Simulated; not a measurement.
# I(V) of Rh(100) / 1 layer LiF / Ir(100)

Aim: the current through Rh(100) / 1 layer LiF / Ir(100) against voltage, with the density solved under bias.

Calculated with an electronic-structure code; plane-wave DFT, PBE+D3(BJ), PAW files; relaxation of a short slab with its lowest layers held; PAW set soft_1, in the first sound run; inputs show where later runs differ.

### Step 1. The structure

The cell holds 10 atoms: 4 Rh, 1 F, 1 Li and 4 Ir. Cell: a = 2.689 Å, b = 2.689 Å, c = 32.374 Å, α = 90.0°, β = 90.0°, γ = 90.0°. It derives from LiF and Ir and Rh. Vacuum lies along c.

### Step 2. Relaxation of a short slab

The distances at the junction aren't known in advance. A short slab of four layers a side finds them cheaply; its lowest layers are held. D3(BJ) dispersion is added in case the barrier binds weakly; it also acts between the metal's atoms, where it tends to overbind.

Contents of input.yaml:

```yaml
crystal:
  lattice:
    - [2.6891977995, 0.0, 0.0]
    - [0.0, 2.6891977995, 0.0]
    - [0.0, 0.0, 32.374214111]
  atoms:
    - { symbol: Rh, position: [0.5, 0.5, 0.1853326842] }
    - { symbol: Rh, position: [0.0, 0.0, 0.2440692451] }
    - { symbol: Rh, position: [0.5, 0.5, 0.3028058061] }
    - { symbol: Rh, position: [0.0, 0.0, 0.361542367] }
    - { symbol: F, position: [0.0, 0.0, 0.451119831] }
    - { symbol: Li, position: [0.5, 0.5, 0.451119831] }
    - { symbol: Ir, position: [0.0, 0.0, 0.5406972951] }
    - { symbol: Ir, position: [0.5, 0.5, 0.6011318546] }
    - { symbol: Ir, position: [0.0, 0.0, 0.6615664142] }
    - { symbol: Ir, position: [0.5, 0.5, 0.7220009737] }
kpoints:
  mp_grid: { grid: [9, 9, 1] }
hamiltonian:
  xc: pbe
  dispersion: d3bj
  pseudopotentials: { kind: paw, paw: { folder: soft_1 } }
scf:
  occupations: { method: fermi_dirac, width: 0.1 }
relax:
  f_tol: 0.03
  max_steps: 80
  constraints: [{ sites: [0, 1] }]
output:
  write_potential: true
  write_density: true
  volumetric_format: npy
```

Run with:

```
$ dft run input.yaml --threads 4 --pin off --max-ram 15360MiB --backend cpu --events-out ev --progress --plain --runs-dir out
```

Numbers of over 12 decimals in the logs are rounded to 6 here.

Output:

```text
Engine: dft, aarch64-unknown-linux-gnu
Pseudopotentials: kind: paw
Pseudopotential: Rh, paw, valence charge 17, recommended cutoff 420 eV (normal), soft_1/Rh.paw
Pseudopotential: F, paw, valence charge 7, recommended cutoff 420 eV (normal), soft_1/F.paw
Pseudopotential: Li, paw, valence charge 3, recommended cutoff 420 eV (normal), soft_1/Li.paw
Pseudopotential: Ir, paw, valence charge 17, recommended cutoff 420 eV (normal), soft_1/Ir.paw
Functional definition: PBE
  parameter kappa = 0.804
  parameter beta = 0.066725
  exchange = pbe_x(kappa = kappa, mu = beta*pi^2/3)
  correlation = pbe_c(beta = beta)
Crystal: 10 atoms, lattice volume = 234.123 Å³
Basis set: ecut = 420 eV, 4641 PW (Γ), exchange–correlation on 36×36×450 points (8 copies of the dense FFT grid, shifted against one another)
Bands: 88, of which v1, the nominal top of the filled ones, is band 73 counted from 1 (72 counted from 0)
Symmetry: 8 space group operations
Space group: P4mm (ITA 99), of the structure as read, at distance tolerance 6.2e-5 Å
k-points: 15 of 81
Non-local potential: Rh, projectors of the file, l = 0: 3, l = 1: 2, l = 2: 2, l = 3: 1
Non-local potential: F, projectors of the file, l = 0: 2, l = 1: 2, l = 2: 1
Non-local potential: Li, projectors of the file, l = 0: 3, l = 1: 2, l = 2: 1
Non-local potential: Ir, projectors of the file, l = 0: 3, l = 1: 2, l = 2: 2, l = 3: 1
PAW form: soft (Blöchl's): semilocal exchange-correlation on the pseudo side does not see the compensation charge
PAW one-centre angular grid: Rh, 590 points (default); XC on 64 Gauss nodes
PAW one-centre angular grid: F, 110 points (default); XC on 64 Gauss nodes
PAW one-centre angular grid: Li, 110 points (default); XC on 96 Gauss nodes
PAW one-centre angular grid: Ir, 590 points (default); XC on 64 Gauss nodes
Initial density: superposition of atomic densities (neutral atoms: chi_scale 0, normalization atom)
Initial wavefunctions: pseudopotential atomic-orbital guess
Functional: x = pbe(κ = 0.804, μ = 0.219515), c = pbe(β = 0.066725)
SCF iter   1: F=—  HF=-74379.715579 eV  |F-HF|=—  |Δ(HF+E_count)|=         —  Δρ=9.51e-2  dr2=3.79e2  ethr=3.10e-3  ⟨swp⟩=7.6  Hψ=5402  notcnv=0  defer=15
preconditioner: auto → LDOS  [metal: Δε(μ)=0.061 eV  Ē_g=6.568 eV  σ=0.100 eV  W_gap=0.15  n_scr=60 (ndim 8)  ℏωp=21.4 eV  f_vac=0.362  D(μ)=9.71/eV (n_scr^D=88)  β→1.0]
SCF iter   2: F=—  HF=-74378.972504 eV  |F-HF|=—  |Δ(HF+E_count)|=   7.43e-1  Δρ=9.67e-2  dr2=1.54e2  ethr=3.10e-3  ⟨swp⟩=3.4  Hψ=3488  notcnv=0  defer=22
SCF iter   3: F=—  HF=-74374.919734 eV  |F-HF|=—  |Δ(HF+E_count)|=    4.05e0  Δρ=8.56e-3  dr2=2.31e0  ethr=3.10e-3  ⟨swp⟩=2.6  Hψ=2861  notcnv=0  defer=28
SCF iter   4: F=—  HF=-74374.898712 eV  |F-HF|=—  |Δ(HF+E_count)|=   2.10e-2  Δρ=4.03e-3  dr2=1.00e-1  ethr=1.58e-3  ⟨swp⟩=2.1  Hψ=1834  notcnv=0  defer=27
SCF iter   5: F=—  HF=-74374.889833 eV  |F-HF|=—  |Δ(HF+E_count)|=   8.88e-3  Δρ=1.47e-3  dr2=8.64e-2  ethr=6.85e-5  ⟨swp⟩=2.0  Hψ=1987  notcnv=0  defer=27
SCF iter   6: F=—  HF=-74374.889762 eV  |F-HF|=—  |Δ(HF+E_count)|=   7.04e-5  Δρ=4.51e-4  dr2=4.17e-3  ethr=5.92e-5  ⟨swp⟩=1.4  Hψ=1538  notcnv=0  defer=25
SCF iter   7: F=—  HF=-74374.889671 eV  |F-HF|=—  |Δ(HF+E_count)|=   9.14e-5  Δρ=1.93e-4  dr2=2.78e-4  ethr=2.85e-6  ⟨swp⟩=1.9  Hψ=1746  notcnv=0  defer=25
SCF iter   8: F=—  HF=-74374.889719 eV  |F-HF|=—  |Δ(HF+E_count)|=   4.87e-5  Δρ=7.34e-5  dr2=2.32e-5  ethr=1.90e-7  ⟨swp⟩=2.1  Hψ=1946  notcnv=0  defer=25
SCF iter   9: F=-74374.889717 eV  HF=-74374.889719 eV  |F-HF|=2.24e-6  |Δ(HF+E_count)|=   3.22e-7  Δρ=2.71e-5  dr2=3.59e-6  ethr=1.54e-8  ⟨swp⟩=12.5  Hψ=11720  notcnv=0
SCF 1 converged in 9 iterations: F = -74374.889717 eV  dr2 = 3.59e-6
  Residual-converged pass: ⟨swp⟩=1.0  Hψ=1380  notcnv=0  max |occ|·‖R‖ = 7.0e-9 eV (tolerance 1.0e-8 eV)  dr2=3.59e-6  dr2_onsite=1.04e-7  max |Δocc| = 4.6e-11
  greatest PAW one-centre occupation: 1.000 electrons in one spin orbital (limit 2), on the Rh atom at site 2 (counted from 0), in its partial waves of l = 0
relax step   1: F+E_penalty+E_count = -74374.88971688 eV  Δ(F+E_penalty+E_count) = +0.000e0 eV  max|allowed force component| = 9.575e-1 eV/Å  Δτ_max = 0.0000 Å  (9 SCF iters, dr2 threshold 2.25e-5 eV, accepted)
Initial density: handed on by an earlier stage of this run
Initial wavefunctions: those handed on with the density
SCF iter   1: F=—  HF=-74374.988093 eV  |F-HF|=—  |Δ(HF+E_count)|=         —  Δρ=1.17e-2  dr2=7.68e0  ethr=3.10e-3  ⟨swp⟩=5.7  Hψ=3612  notcnv=0  defer=5
preconditioner: auto → LDOS  [metal: Δε(μ)=0.028 eV  Ē_g=6.793 eV  σ=0.100 eV  W_gap=0.07  n_scr=60 (ndim 8)  ℏωp=21.7 eV  f_vac=0.375  D(μ)=14.29/eV (n_scr^D=146)  β→1.0]
SCF iter   2: F=—  HF=-74374.956683 eV  |F-HF|=—  |Δ(HF+E_count)|=   3.14e-2  Δρ=4.12e-3  dr2=1.22e-1  ethr=3.10e-3  ⟨swp⟩=2.0  Hψ=1638  notcnv=0  defer=20
SCF iter   3: F=—  HF=-74374.940900 eV  |F-HF|=—  |Δ(HF+E_count)|=   1.58e-2  Δρ=2.25e-3  dr2=2.80e-2  ethr=8.37e-5  ⟨swp⟩=2.8  Hψ=2703  notcnv=0  defer=23
SCF iter   4: F=—  HF=-74374.933570 eV  |F-HF|=—  |Δ(HF+E_count)|=   7.33e-3  Δρ=5.39e-4  dr2=2.95e-3  ethr=1.92e-5  ⟨swp⟩=2.7  Hψ=2614  notcnv=0  defer=23
SCF iter   5: F=—  HF=-74374.933339 eV  |F-HF|=—  |Δ(HF+E_count)|=   2.30e-4  Δρ=2.13e-4  dr2=4.35e-4  ethr=2.02e-6  ⟨swp⟩=2.7  Hψ=2043  notcnv=0  defer=23
SCF iter   6: F=-74374.933337 eV  HF=-74374.933367 eV  |F-HF|=3.00e-5  |Δ(HF+E_count)|=   2.80e-5  Δρ=7.89e-5  dr2=4.23e-5  ethr=3.92e-8  ⟨swp⟩=12.1  Hψ=13150  notcnv=0
SCF 2 converged in 6 iterations: F = -74374.933337 eV  dr2 = 4.23e-5
relax step   2: F+E_penalty+E_count = -74374.93333739 eV  Δ(F+E_penalty+E_count) = -4.362e-2 eV  max|allowed force component| = 8.837e-1 eV/Å  Δτ_max = 0.1939 Å  (6 SCF iters, dr2 threshold 5.73e-5 eV, accepted)
iter 1 solved again at ethr=6.21e-4 eV; its pass at ethr=3.10e-3 eV (dr2=9.06e-1 eV) is discarded
SCF iter   1: F=—  HF=-74375.063061 eV  |F-HF|=—  |Δ(HF+E_count)|=         —  Δρ=1.06e-2  dr2=9.11e-1  ethr=6.21e-4  ⟨swp⟩=1.5  Hψ=5018  notcnv=0  defer=22
preconditioner: auto → LDOS  [metal: Δε(μ)=0.018 eV  Ē_g=6.719 eV  σ=0.100 eV  W_gap=0.05  n_scr=60 (ndim 8)  ℏωp=21.7 eV  f_vac=0.373  D(μ)=14.41/eV (n_scr^D=154)  β→1.0]
SCF iter   2: F=—  HF=-74375.034025 eV  |F-HF|=—  |Δ(HF+E_count)|=   2.90e-2  Δρ=3.86e-3  dr2=1.23e-1  ethr=6.21e-4  ⟨swp⟩=2.0  Hψ=2003  notcnv=0  defer=22
SCF iter   3: F=—  HF=-74375.028636 eV  |F-HF|=—  |Δ(HF+E_count)|=   5.39e-3  Δρ=2.92e-3  dr2=2.72e-2  ethr=8.42e-5  ⟨swp⟩=2.3  Hψ=2323  notcnv=0  defer=22
SCF iter   4: F=—  HF=-74375.021065 eV  |F-HF|=—  |Δ(HF+E_count)|=   7.57e-3  Δρ=5.90e-4  dr2=2.72e-3  ethr=1.86e-5  ⟨swp⟩=3.0  Hψ=2800  notcnv=0  defer=22
SCF iter   5: F=—  HF=-74375.020778 eV  |F-HF|=—  |Δ(HF+E_count)|=   2.87e-4  Δρ=2.44e-4  dr2=4.68e-4  ethr=1.86e-6  ⟨swp⟩=2.7  Hψ=2055  notcnv=0  defer=22
SCF iter   6: F=—  HF=-74375.020783 eV  |F-HF|=—  |Δ(HF+E_count)|=   5.26e-6  Δρ=9.96e-5  dr2=7.58e-5  ethr=3.21e-7  ⟨swp⟩=1.9  Hψ=1819  notcnv=0  defer=22
SCF iter   7: F=-74375.020778 eV  HF=-74375.020782 eV  |F-HF|=4.35e-6  |Δ(HF+E_count)|=   1.12e-6  Δρ=2.47e-5  dr2=5.27e-6  ethr=3.34e-8  ⟨swp⟩=13.1  Hψ=12958  notcnv=0
SCF 3 converged in 7 iterations: F = -74375.020778 eV  dr2 = 5.27e-6
  Residual-converged pass: ⟨swp⟩=1.1  Hψ=1381  notcnv=0  max |occ|·‖R‖ = 7.1e-9 eV (tolerance 1.0e-8 eV)  dr2=5.27e-6  dr2_onsite=6.73e-8  max |Δocc| = 4.9e-11
relax step   3: F+E_penalty+E_count = -74375.02077790 eV  Δ(F+E_penalty+E_count) = -8.744e-2 eV  max|allowed force component| = 2.013e-1 eV/Å  Δτ_max = 0.1903 Å  (7 SCF iters, dr2 threshold 4.88e-5 eV, accepted)
[... from here on, the SCF cycles and remarks between the steps are left out ...]
relax step   4: F+E_penalty+E_count = -74375.02382438 eV  Δ(F+E_penalty+E_count) = -3.046e-3 eV  max|allowed force component| = 2.001e-1 eV/Å  Δτ_max = 0.0134 Å  (5 SCF iters, dr2 threshold 2.53e-6 eV, accepted)
relax step   5: F+E_penalty+E_count = -74375.06941227 eV  Δ(F+E_penalty+E_count) = -4.559e-2 eV  max|allowed force component| = 1.785e-1 eV/Å  Δτ_max = 0.1947 Å  (8 SCF iters, dr2 threshold 2.50e-6 eV, accepted)
relax step   6: F+E_penalty+E_count = -74375.10328900 eV  Δ(F+E_penalty+E_count) = -3.388e-2 eV  max|allowed force component| = 9.771e-2 eV/Å  Δτ_max = 0.1947 Å  (7 SCF iters, dr2 threshold 2.53e-5 eV, accepted)
relax step   7: F+E_penalty+E_count = -74375.13227685 eV  Δ(F+E_penalty+E_count) = -2.899e-2 eV  max|allowed force component| = 9.800e-2 eV/Å  Δτ_max = 0.1971 Å  (8 SCF iters, dr2 threshold 2.86e-6 eV, accepted)
relax step   8: F+E_penalty+E_count = -74375.14640077 eV  Δ(F+E_penalty+E_count) = -1.412e-2 eV  max|allowed force component| = 2.312e-1 eV/Å  Δτ_max = 0.1950 Å  (8 SCF iters, dr2 threshold 2.88e-6 eV, accepted)
relax step   9: F+E_penalty+E_count = -74375.15038868 eV  Δ(F+E_penalty+E_count) = -3.988e-3 eV  max|allowed force component| = 9.353e-2 eV/Å  Δτ_max = 0.0348 Å  (5 SCF iters, dr2 threshold 5.34e-5 eV, accepted)
relax step  10: F+E_penalty+E_count = -74375.15142593 eV  Δ(F+E_penalty+E_count) = -1.037e-3 eV  max|allowed force component| = 1.183e-2 eV/Å  Δτ_max = 0.0166 Å  (6 SCF iters, dr2 threshold 1.43e-6 eV, accepted)
iter 1 solved again at ethr=7.19e-10 eV; its pass at ethr=3.10e-3 eV (dr2=1.05e-6 eV) is discarded
SCF iter   1: F=—  HF=-74375.151633 eV  |F-HF|=—  |Δ(HF+E_count)|=         —  Δρ=1.13e-5  dr2=1.05e-6  ethr=7.19e-10  ⟨swp⟩=1.8  Hψ=3249  notcnv=0  defer=28
preconditioner: auto → LDOS  [metal: Δε(μ)=0.013 eV  Ē_g=6.864 eV  σ=0.100 eV  W_gap=0.03  n_scr=60 (ndim 8)  ℏωp=21.7 eV  f_vac=0.388  D(μ)=13.81/eV (n_scr^D=124)  β→1.0]
SCF iter   2: F=—  HF=-74375.151426 eV  |F-HF|=—  |Δ(HF+E_count)|=   2.06e-4  Δρ=9.57e-6  dr2=4.97e-7  ethr=7.17e-10  ⟨swp⟩=2.5  Hψ=2385  notcnv=0  defer=28
SCF iter   3: F=—  HF=-74375.151426 eV  |F-HF|=—  |Δ(HF+E_count)|=   1.24e-8  Δρ=4.30e-6  dr2=1.70e-7  ethr=3.40e-10  ⟨swp⟩=2.3  Hψ=1803  notcnv=0  defer=28
SCF iter   4: F=-74375.151426 eV  HF=-74375.151426 eV  |F-HF|=3.59e-8  |Δ(HF+E_count)|=   1.94e-8  Δρ=2.55e-6  dr2=5.05e-8  ethr=6.85e-11  ⟨swp⟩=10.0  Hψ=9525  notcnv=0
SCF 11 converged in 4 iterations: F = -74375.151426 eV  dr2 = 5.05e-8
relax step  11: F+E_penalty+E_count = -74375.15142631 eV  Δ(F+E_penalty+E_count) = -3.879e-7 eV  max|allowed force component| = 1.188e-2 eV/Å  Δτ_max = 0.0000 Å  (4 SCF iters, accepted)
NSCF: frozen V_eff on 15 k-points
the band table was solved once a step of the walk had ended and its energy, with any forces and stress, was formed, with the checks that follow a solve (6423 applications of the Hamiltonian). They found nothing against the state; the energy, forces and stress were not computed again (output.eigenvalues in the input reference)
WARN: The input density's exchange-correlation potential varies sharply where the density is thin. Do not read a vacuum level from v_tot or v_xc, or from such a field of the output density. On a cell that repeats whose density bears no net charge and no dipole along the vacuum's axis use v_es (v_loc + v_h of the components); under efield.dipole_correction with no amplitude use v_es + v_field, which holds any external [...]
SCF converged after 4 iterations
Free energy (F): -74375.151426 eV
Harris-Foulkes:  -74375.151426 eV  (|F-HF|=3.59e-8)
Internal energy: -74374.711667 eV  (E = F + TS)
E sigma→0 (E₀):  -74374.931547 eV
Entropy (-TS):   -0.439759 eV (-43.976 meV/atom)
Fermi energy:    9.427597 eV
--- Per-component energies (eV) ---
  E_band       = -2697.245071
  E_kinetic    = 4520.645134
  E_local      = -242754.719031  (includes V_loc(G=0)·N_el)
  E_nonlocal   = 2025.208337
  E_hartree    = 119013.063509
  E_xc         = -1810.163464
  E_vxc        = -2144.460966  (∫ρ·V_xc dr)
  E_paw        = -51704.427327  (= ΣΔE_a)
  E_vpaw       = -2370.012510  (= ΣTr[D̂ρ^β])
  E_aug_tail   = 0.002615  (compensation charges beyond the density's cutoff)
  E_ewald      = 96340.421095
  E_disp       = -4.742536  (pairwise vdW)
  E_smearing   = -0.439759  (= −TS)
  E_closure    = -0.000000  (closes the sum)
  Σ components = -74375.151426   (vs F -74375.151426, Δ=0.00e0)
--- Forces (eV/Å), atoms counted from 1 ---
  atom   1  Rh     0.00000000     0.00000000     0.39841072
  atom   2  Rh     0.00000000     0.00000000    -0.39952576
  atom   3  Rh     0.00000000     0.00000000     0.00086784
  atom   4  Rh    -0.00000000     0.00000000     0.00316115
  atom   5  F      0.00000000     0.00000000    -0.00431451
  atom   6  Li    -0.00000000     0.00000000     0.00299547
  atom   7  Ir     0.00000000     0.00000000     0.01188134
  atom   8  Ir     0.00000000     0.00000000    -0.00280246
  atom   9  Ir    -0.00000000     0.00000000    -0.01017451
  atom  10  Ir     0.00000000     0.00000000    -0.00041123
  max |Σ_I F_I| component: 8.80e-5 eV/Å
--- Band table (eV; the first three rows and the last of 15) ---
  k-point 0: bands = [... 69 lower, 9.1944, 9.2133, 9.2133, 9.2316, 9.3416, 9.3416, 9.4052, 9.8366, ... 11 higher]
  k-point 1: bands = [... 69 lower, 8.5664, 8.6729, 8.6844, 8.9954, 9.1778, 9.5337, 9.5716, 9.7875, ... 11 higher]
  k-point 2: bands = [... 69 lower, 8.4006, 8.4132, 8.6357, 9.0040, 9.2107, 9.3389, 9.3540, 9.4335, ... 11 higher]
  k-point 14: bands = [... 69 lower, 9.9987, 10.2108, 10.3117, 10.5563, 10.7145, 10.7332, 11.1963, 11.3966, ... 11 higher]
--- Relaxed structure (11 steps of the walk, 11 accepted, 0 SCFs on fresh bases) ---
  F+E_penalty+E_count = -74375.15142631 eV   max|allowed force component| = 1.188e-2 eV/Å
  atoms:
    - { symbol: Rh, position: [0.5, 0.5, 0.1853326842] }
    - { symbol: Rh, position: [0.0, 0.0, 0.2440692451] }
    - { symbol: Rh, position: [0.5, 0.5, 0.302743] }
    - { symbol: Rh, position: [0, 0.0, 0.360050] }
    - { symbol: F, position: [0, 0.0, 0.430466] }
    - { symbol: Li, position: [0.5, 0.5, 0.444440] }
    - { symbol: Ir, position: [0, 0.0, 0.521536] }
    - { symbol: Ir, position: [0.5, 0.5, 0.578941] }
    - { symbol: Ir, position: [0, 0.0, 0.640145] }
    - { symbol: Ir, position: [0.5, 0.5, 0.697396] }
```

It took 93 s on 4 threads of Arm Neoverse V1, shared host; peak memory 0.87 GiB.

This run has no spin polarisation, although Ir and Rh can carry a moment.

The steps of the relaxation:

```csv
step,energy less that of the first step (eV),largest force component (eV/Å)
1,0.0000,0.9575
2,-0.0436,0.8837
3,-0.1311,0.2013
4,-0.1341,0.2001
5,-0.1797,0.1785
6,-0.2136,0.0977
7,-0.2426,0.0980
8,-0.2567,0.2312
9,-0.2607,0.0935
10,-0.2617,0.0118
11,-0.2617,0.0119
```

Forces are held to the 8 operations that the run works with; a distortion that breaks them can't arise in this run.

The atoms that moved most (Å):

```csv
atom,dx,dy,dz,length
Ir10,0.000,0.000,-0.797,0.797
Ir8,0.000,0.000,-0.718,0.718
Ir9,0.000,0.000,-0.694,0.694
F5,0.000,0.000,-0.669,0.669
Ir7,0.000,0.000,-0.620,0.620
Li6,0.000,0.000,-0.216,0.216
Rh4,0.000,0.000,-0.048,0.048
```

Final coordinates:

```cif
data_structure
_symmetry_space_group_name_H-M 'P 1'
_symmetry_Int_Tables_number 1
_cell_length_a 2.6892
_cell_length_b 2.6892
_cell_length_c 32.3742
_cell_angle_alpha 90.000
_cell_angle_beta 90.000
_cell_angle_gamma 90.000
_cell_volume 234.12
loop_
_atom_site_label
_atom_site_type_symbol
_atom_site_fract_x
_atom_site_fract_y
_atom_site_fract_z
_atom_site_occupancy
Rh1 Rh 0.50000 0.50000 0.18533 1
Rh2 Rh 0.00000 0.00000 0.24407 1
Rh3 Rh 0.50000 0.50000 0.30274 1
Rh4 Rh 0.00000 0.00000 0.36005 1
F5 F 0.00000 0.00000 0.43047 1
Li6 Li 0.50000 0.50000 0.44444 1
Ir7 Ir 0.00000 0.00000 0.52154 1
Ir8 Ir 0.50000 0.50000 0.57894 1
Ir9 Ir 0.00000 0.00000 0.64014 1
Ir10 Ir 0.50000 0.50000 0.69740 1
```

Numbers from this step:

| Quantity | Value |
| --- | --- |
| free energy | -74375.1514 eV |
| energy at zero smearing | -74374.9315 eV |
| Fermi energy | 9.428 eV |

One spacing between layers goes from 2.90 Å at the start to 2.28 Å. The largest force component on a free atom ends at 0.012 eV/Å, under the tolerance of 0.03, after 11 steps.

(Part 1 of 2 ends here.)

[Logs are printed without paths, hosts, clocks, repeated set-up lines and the standing remarks that a program may print on its own settings, such as how far it seeks lower states.]

[Hosts, paths, dates, database ids (printed as entryN), source tags and the programs' standing remarks are cut or masked in the printed files.]
